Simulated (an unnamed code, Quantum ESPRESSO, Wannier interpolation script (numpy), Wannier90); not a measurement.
# 2H PtSeTe monolayer in the unnamed code and in Quantum ESPRESSO with Wannier90, part 2 of 2

Aim: run one cell of 2H PtSeTe monolayer through two programs and see how far the Hall conductivities agree.

unnamed code, and Quantum ESPRESSO with Wannier90; PBE, plane waves, spinors with spin–orbit coupling; Wannier interpolation.

So far. Step 7 (Interpolation on dense meshes): The model follows the run's bands within 1.5 eV of the Fermi energy to 29 meV r.m.s. and 115 meV at worst, inside the 50 and 400 meV that were set as limits. Step 7 (Interpolation on dense meshes): On the meshes from coarse to fine the spin Hall component z:xy at 100 K reads 0.273, 0.014 and 0.061 (hbar/e) e²/h. The value is small, and the last step changes it by about 0.05.

### 8. SCF on spinors, Quantum ESPRESSO

Level of this step: PBE plane-wave DFT on spinors with spin-orbit coupling, PseudoDojo norm-conserving fully relativistic potentials (Quantum ESPRESSO).

The second program starts from the same cell.

Input file scf.in:

```
&control
  calculation = 'scf', prefix = 'w', outdir = './tmp', pseudo_dir = './pseudo'
/
&system
  ibrav = 0, nat = 3, ntyp = 3
  ecutwfc = 73
  occupations = 'smearing', smearing = 'fd', degauss = 0.003675
  nbnd = 59
  noncolin = .true., lspinorb = .true.
/
&electrons
  conv_thr = 1e-09, mixing_beta = 0.4, mixing_mode = 'plain', electron_maxstep = 100
/
CELL_PARAMETERS angstrom
 3.80165575 0.00000000 0.00000000
 -1.90082787 3.29233045 0.00000000
 0.00000000 0.00000000 16.43000000
ATOMIC_SPECIES
 Pt 1.0 Pt.upf
 Se 1.0 Se.upf
 Te 1.0 Te.upf
ATOMIC_POSITIONS crystal
 Pt -0.00000000 -0.00000000 0.50136419
 Se 0.33333333 0.66666667 0.58976063
 Te 0.33333333 0.66666667 0.40887518
K_POINTS automatic
 6 6 1 0 0 0
```

Started as:

```sh
OMP_NUM_THREADS=1 mpirun -n 4 pw.x -nk 4 -in scf.in > scf.out
```

What it wrote:

```text
[excerpt: banner, timings and solver notes left out]
Program PWSCF v.7.5 starts
     bravais-lattice index     =            0
     lattice parameter (alat)  =       7.1841  a.u.
     unit-cell volume          =    1387.7472 (a.u.)^3
     number of atoms/cell      =            3
     number of atomic types    =            3
     number of electrons       =        50.00
     number of Kohn-Sham states=           59
[...]
Called by electrons:
     Called by c_bands:
     Called by *egterg:
     Called by h_psi:
     General routines
     Parallel routines
=------------------------------------------------------------------------------=
   JOB DONE.
=------------------------------------------------------------------------------=
=------------------------------------------------------------------------------=
   JOB DONE.
=------------------------------------------------------------------------------=
[key lines of the parts left out:]
!    total energy              =    -713.67114220 Ry
the Fermi energy is     1.6193 ev
convergence has been achieved in  11 iterations
```

This step gave:

- Fermi energy: 1.619 eV

The run, held to time reversal, converged; its Fermi energy lies at 1.62 eV on this program's zero.

### 9. States on the Wannier mesh

This interface needs every point of a uniform mesh, without symmetry, and many empty states for the outer window.

Input file nscf.in:

```
&control
  calculation = 'nscf', prefix = 'w', outdir = './tmp', pseudo_dir = './pseudo', verbosity = 'low'
/
&system
  ibrav = 0, nat = 3, ntyp = 3
  ecutwfc = 73
  occupations = 'smearing', smearing = 'fd', degauss = 0.003675
  nbnd = 122
  noncolin = .true., lspinorb = .true.
  nosym = .true., noinv = .true.
/
&electrons
  conv_thr = 1e-09, mixing_beta = 0.4, mixing_mode = 'plain', electron_maxstep = 100, diago_full_acc = .true.
/
CELL_PARAMETERS angstrom
 3.80165575 0.00000000 0.00000000
 -1.90082787 3.29233045 0.00000000
 0.00000000 0.00000000 16.43000000
ATOMIC_SPECIES
 Pt 1.0 Pt.upf
 Se 1.0 Se.upf
 Te 1.0 Te.upf
ATOMIC_POSITIONS crystal
 Pt -0.00000000 -0.00000000 0.50136419
 Se 0.33333333 0.66666667 0.58976063
 Te 0.33333333 0.66666667 0.40887518
K_POINTS crystal
16
 0.0000000000 0.0000000000 0.0000000000 0.06250000
 0.0000000000 0.2500000000 0.0000000000 0.06250000
 0.0000000000 0.5000000000 0.0000000000 0.06250000
 ... (the rest of the uniform mesh)
```

Started as:

```sh
OMP_NUM_THREADS=1 mpirun -n 4 pw.x -nk 4 -in nscf.in > nscf.out
```

What it wrote:

```text
[excerpt: banner, timings and solver notes left out]
[banner, memory and clock lines left out]
     bravais-lattice index     =            0
     lattice parameter (alat)  =       7.1841  a.u.
     unit-cell volume          =    1387.7472 (a.u.)^3
     number of atoms/cell      =            3
     number of atomic types    =            3
     number of electrons       =        50.00
     number of Kohn-Sham states=          122
     kinetic-energy cutoff     =      73.0000  Ry
     charge density cutoff     =     292.0000  Ry
[...]
13.3704  13.3791  13.5084  13.5156  14.6990  14.8796  15.1869  15.2355
    15.5730  15.8047  16.2603  16.3521  16.4000  16.4743  16.6078  16.6673
    16.8720  16.9261  17.2147  17.2554  17.3233  17.3602  17.7924  17.8773
    18.2012  18.3237  19.3941  19.4632  19.5893  19.6136  19.6951  19.7355
    20.3608  20.3728
     the Fermi energy is     1.6690 ev
     (compare with:     1.6193 eV, computed in scf)
     XML data file, pseudopotentials, collected wavefunctions
```

### 10. The interface to Wannier90

Overlaps between neighbouring points give spreads and the position operator; the spin matrices serve the spin current.

Input file pw2wan.in:

```
&inputpp
  outdir = './tmp', prefix = 'w', seedname = 'w'
  write_mmn = .true., write_amn = .true., write_spn = .true., spn_formatted = .true.
/
```

Started as:

```sh
OMP_NUM_THREADS=1 mpirun -n 4 pw2wannier90.x -in pw2wan.in > pw2wannier90.out
```

What it wrote:

```text
[excerpt: banner, timings and solver notes left out]
[banner, memory and clock lines left out]
     Reading nscf_save data
     ./tmp/w.save/
     IMPORTANT: XC functional enforced from input :
     Exchange-correlation= PBE
                           (   1   4   3   4   0   0   0)
     Any further DFT definition will be discarded
     Please, verify this is what you really want
     Reading collected, re-writing distributed wavefunctions
      Spin CASE ( non-collinear )
  Wannier mode is: standalone
  -----------------
  *** Reading nnkp
  -----------------
[...]
0.000000    0.000000    2.166778  2  1  1    1.000000
[... cut ...]
  *** Compute  A projections
  Number of local k points =       16
  AMN calculated
  ---------------
  *** Compute  M
  ---------------
  Number of local k points =       16
  MMN calculated
  ------------------
  *** Compute  Spin
  ------------------
  Number of local k points =       16
  SPIN calculated
  *** Orbital terms are not computed
  *** SHC terms are not computed
  ----------------
  *** Write bands
  ----------------
  *** Plot info is not printed
  *** Parity info is not printed
  ------------
  *** Stop pp
  ------------
     Internal routines:
     Internal routines:
```

### 11. Wannier90

The subspace is chosen for smoothness across the zone with the frozen states kept; with no localisation steps the functions are the projections of the trial orbitals on that subspace.

Input file w.win:

```
num_wann = 28
num_bands = 94
exclude_bands = 1-28
dis_win_max = 19.18
dis_froz_max = 3.91
dis_num_iter = 40
dis_conv_tol = 1e-7
dis_mix_ratio = 0.8
num_iter = 0
conv_tol = 1e-6
conv_window = 4
num_print_cycles = 50
guiding_centres = true
spinors = true
spn_formatted = true
write_u_matrices = true
begin projections
f=-0.000000,-0.000000,0.501364:s;d
f=0.333333,0.666667,0.589761:s;p
f=0.333333,0.666667,0.408875:s;p
end projections
begin unit_cell_cart
ang
 3.80165575 0.00000000 0.00000000
 -1.90082787 3.29233045 0.00000000
 0.00000000 0.00000000 16.43000000
end unit_cell_cart
begin atoms_frac
Pt -0.00000000 -0.00000000 0.50136419
Se 0.33333333 0.66666667 0.58976063
Te 0.33333333 0.66666667 0.40887518
end atoms_frac
mp_grid = 4 4 1
begin kpoints
 0.0000000000 0.0000000000 0.0000000000
 0.0000000000 0.2500000000 0.0000000000
 0.0000000000 0.5000000000 0.0000000000
 ... (the rest of the uniform mesh)
end kpoints
```

Started as:

```sh
OMP_NUM_THREADS=1 mpirun -n 4 wannier90.x w > wannier90.out
```

What it wrote:

```text
[excerpt: banners, tables of k-points and intermediate centres left out]
                                    SYSTEM
                                    ------
                              Lattice Vectors (Ang)
                    a_1     3.801656   0.000000   0.000000
                    a_2    -1.900828   3.292330   0.000000
                    a_3     0.000000   0.000000  16.430000
                   Unit Cell Volume:     205.64292  (Ang^3)
                        Reciprocal-Space Vectors (Ang^-1)
                    b_1     1.652750   0.954215  -0.000000
[...]
 All done: wannier90 exiting
```

Wannier90's subspace iteration was stopped at its cap, which is common practice; the check of the interpolation is the first test of the model.

Numbers from this step:

```yaml
gauge_invariant_spread: 33.78 Å²
diagonal_spread: 0.02623 Å²
off_diagonal_spread: 11.69 Å²
total_spread: 45.49 Å²
```

Interpolated by postw90 (geninterp) along a path through the zone, the model misses the run's bands near the Fermi energy by 24 meV r.m.s. (99 meV at most).

### 12. Berry-phase sums

The same sums are made on Wannier90's model.

A script takes Wannier90's subspace and gauge as they are, with no iterations of its own, and reads the exact spin matrices. Pairs of states closer than 0.02 eV are damped in the spin and orbital sums (the key broadening serves the optics alone). Meshes are rounded to multiples of the Wannier mesh, and the results are averaged over the point group, which imposes its zeros and equalities. The cell holds 16.4 Å along the normal, vacuum included. Logs give S/cm of that cell; tables and results give the sheet's conductance, and components with a current or field along the normal have no meaning.

Input file berry.in:

```
seed = w
model = wannier90
reduce_mesh = true
fermi_energy = 1.61935
temperature = 100
threads = 4
electrons = 22
meshes = 48 48 1  108 108 1  160 160 1
outer_window = -13.01 19.18
frozen_window = -13.01 3.91
broadening = 0.2
plane = -0.5 -0.5 -0.0  1 0 0  0 1 0
plane_points = 61
node_window = 0.2
node_mesh = 14
```

Started as:

```sh
python berry.py berry.in
```

What it wrote:

```text
Wannier interpolation of Berry-phase quantities

 bands 94, functions 28, k-points 16 (4 4 1), neighbours 8
 states in the outer window: 84 to 92; frozen: 26 to 26
 subspace: Omega_I = 33.7788 A^2 [...]; least singular value of the projections 4.00e-01; [...]; share on the trial orbitals 0.9573
 total spread 45.4906 A^2
   n      centre (A)                     spread (A^2)
   1    0.0000    0.0000    8.2000     1.9529
   2    0.0000    0.0000    8.2000     1.9529
   3    0.0000    0.0000    8.2194     1.0436
   4    0.0000    0.0000    8.2194     1.0436
   5    0.0000   -0.0038    8.2194     1.0280
   6    0.0000   -0.0038    8.2194     1.0280
[...]
sums are averaged over 12 operations of the point group (6 with time reversal)
 Fermi level of the model for 22 electrons at 100 K: 1.6685 eV (+49 meV from the typed one)
 model ready after 1 s

 anomalous Hall conductivity at the Fermi level (S/cm)
   mesh            T = 0: yz          zx          xy    |  T: yz          zx          xy       seconds   points summed
   48   48    1          0.0         0.0         0.0  |         0.0         0.0         0.0       1.3      2304
  108  108    1          0.0         0.0         0.0  |         0.0         0.0         0.0       0.8      1200
  160  160    1          0.0         0.0         0.0  |         0.0         0.0         0.0       1.4      2464
 mesh 48 48 1: spin Hall z:xy x:yz y:zx      67.0     -26.9      -0.7; orbital     752.9    -159.8      18.5; Nernst   0.000   0.000   0.000
 mesh 108 108 1: spin Hall z:xy x:yz y:zx      46.8     -24.8       6.0; orbital     763.7    -160.5      17.2; Nernst   0.000   0.000   0.000
 mesh 160 160 1: spin Hall z:xy x:yz y:zx      47.0     -24.9       4.5; orbital     763.0    -160.7      16.5; Nernst   0.000   0.000   0.000
 largest part removed by the averaging on the shifted mesh 48 48 1 (noise of model and mesh): ahc 25, shc 42, ohc 29

 at the Fermi level, T = 100 K: states below 22.000, density of states 2.598 /eV a cell
[...]
plasma energies xx yy zz (eV):    2.186    2.186    0.000
[...]
spin Hall conductivity ((hbar/e) S/cm); rows current, columns field
   x        49.8        0.0        0.0
             0.0      -49.8      -24.9
             0.0       -4.5        0.0
   y         0.0      -49.8       24.9
           -49.8        0.0        0.0
             4.5        0.0        0.0
   z         0.0       47.0        0.0
           -47.0        0.0        0.0
             0.0        0.0        0.0
 orbital (atom-centred) Hall conductivity ((hbar/e) S/cm); rows current, columns field
   x        55.1        0.0        0.0
             0.0      -55.1     -160.7
             0.0      -16.5        0.0
   y         0.0      -55.1      160.7
           -55.1        0.0        0.0
            16.5        0.0        0.0
   z         0.0      763.0        0.0
          -763.0        0.0        0.0
             0.0        0.0        0.0
 Berry curvature dipole D_ab:   0.0000  -0.0132   0.0000   0.0132   0.0000   0.0000   0.0000   0.0000   0.0000

[...]
curvature map on 61 x 61 points: largest |Omega| x y z (A^2)       38.2       37.6      629.0

 touching points of neighbouring bands within 0.2 eV: 1 found (0 s; the search isn't exhaustive)
    k (fractional)              lower band  E-EF (eV)  Chern number
   0.0000   0.0000   0.0000       19       0.178 line or unresolved

 done after 7 s
```

Wall time 7.2 s (4 threads); peak memory 0.14 GiB.

Counting electrons on the dense mesh moves the Fermi energy by +49 meV from the typed one; the mesh and smearing of the self-consistent run and the miss of the model all enter. All sums of the script use the moved value.

The model follows the run's bands within 1.5 eV of the Fermi energy to 24 meV r.m.s. and 99 meV at worst, inside the 50 and 400 meV that were set as limits.

On the meshes from coarse to fine the spin Hall component z:xy at 100 K reads 0.284, 0.198 and 0.199 (hbar/e) e²/h. The last step changes it by under 1 %.

### 13. Side by side

Potentials: norm-conserving in the unnamed code, norm-conserving in Quantum ESPRESSO (PseudoDojo in both, but not the same files for Te). Cutoffs 940 and 993.2 eV, self-consistent meshes 6×6×1 and 6×6×1, smearing 0.05 and 0.05 eV.

| quantity | unnamed code | Quantum ESPRESSO |
| --- | --- | --- |
| spin Hall conductivity ((hbar/e) e²/h) | 0.061 | 0.199 |
| miss along the path near the Fermi energy, r.m.s. (eV) | 0.02869 | 0.0238 |

The runs together. Spin Hall conductivity against shift of the Fermi energy, zero at the neutral filling; values in (hbar/e) e²/h:

```csv
shift of the Fermi energy (eV),unnamed code,Quantum ESPRESSO
-1.50,0.39,0.312
-1.40,0.332,0.366
-1.30,0.235,0.276
-1.20,0.216,0.232
-1.10,0.206,0.214
-1.00,0.185,0.208
-0.90,0.218,0.218
-0.80,0.322,0.283
-0.65,0.161,0.156
-0.55,0.12,0.088
-0.45,0.165,0.146
-0.35,0.265,0.27
-0.25,0.462,0.567
-0.15,0.877,1.02
-0.05,0.338,0.595
0.00,0.061,0.199
0.05,0.331,0.27
0.15,0.816,0.677
0.25,0.871,0.838
0.35,0.651,0.568
0.45,0.837,0.656
0.55,0.979,0.752
0.65,1.08,0.941
0.80,1.47,1.37
0.90,2.03,1.88
1.00,2.69,2.54
1.10,2.10,2.38
1.20,0.452,0.416
1.30,-0.018,-0.021
1.40,-0.041,-0.039
1.50,-0.041,-0.039
```

### 14. What came out

```
spin Hall conductivity, unnamed          : 0.061 (hbar/e) e²/h
spin Hall conductivity, Quantum ESPRESSO : 0.199 (hbar/e) e²/h
```

**Reading.** The spin Hall conductivities, 0.061 and 0.199, differ by 69 % of the larger, more than the last mesh step of either sum. The cause can lie in the models or in the self-consistent states themselves; these runs don't tell which. In doubt for the unnamed code: the spin Hall value (not converged in the mesh; on the coarsest mesh the averaging over the point group removed a part that isn't small against it). In doubt for Quantum ESPRESSO: the spin Hall value (on the coarsest mesh the averaging over the point group removed a part that isn't small against it; on a common mesh the model from a second program gives 0.0611 against 0.199 for one component). Over the scan the two curves (z:xy) lie furthest apart at a shift of 1.10 eV (2.10 against 2.38), which is 10 % of the larger curve's peak. Both models are summed by one script on like meshes, so this tests the states and the Wannier functions, not the sum. The spin operators differ too: projected for the unnamed code, exact for Quantum ESPRESSO. The orbital Hall values in the logs, 3.24 and 3.24, use the same shells but different trial orbitals. Only the intrinsic part is computed; wherever there are carriers, scattering adds side-jump and skew parts of either sign.

[Logs and program files are shortened in this print: banners, set-up blocks, solver, clock and traceback lines can be left out without a mark of their own.]

[Logs are printed without paths, hosts, clocks, repeated set-up lines and the standing remarks that a program may print on its own settings, such as how far it seeks lower states.]

[Hosts, paths, dates, database ids (printed as entryN), source tags and the programs' standing remarks are cut or masked in the printed files.]

[Where a cell is said to come from a database of computed structures, the database is the Materials Project.]

[Lattice constants of own cells that a recipe calls measured were typed without a cited source.]
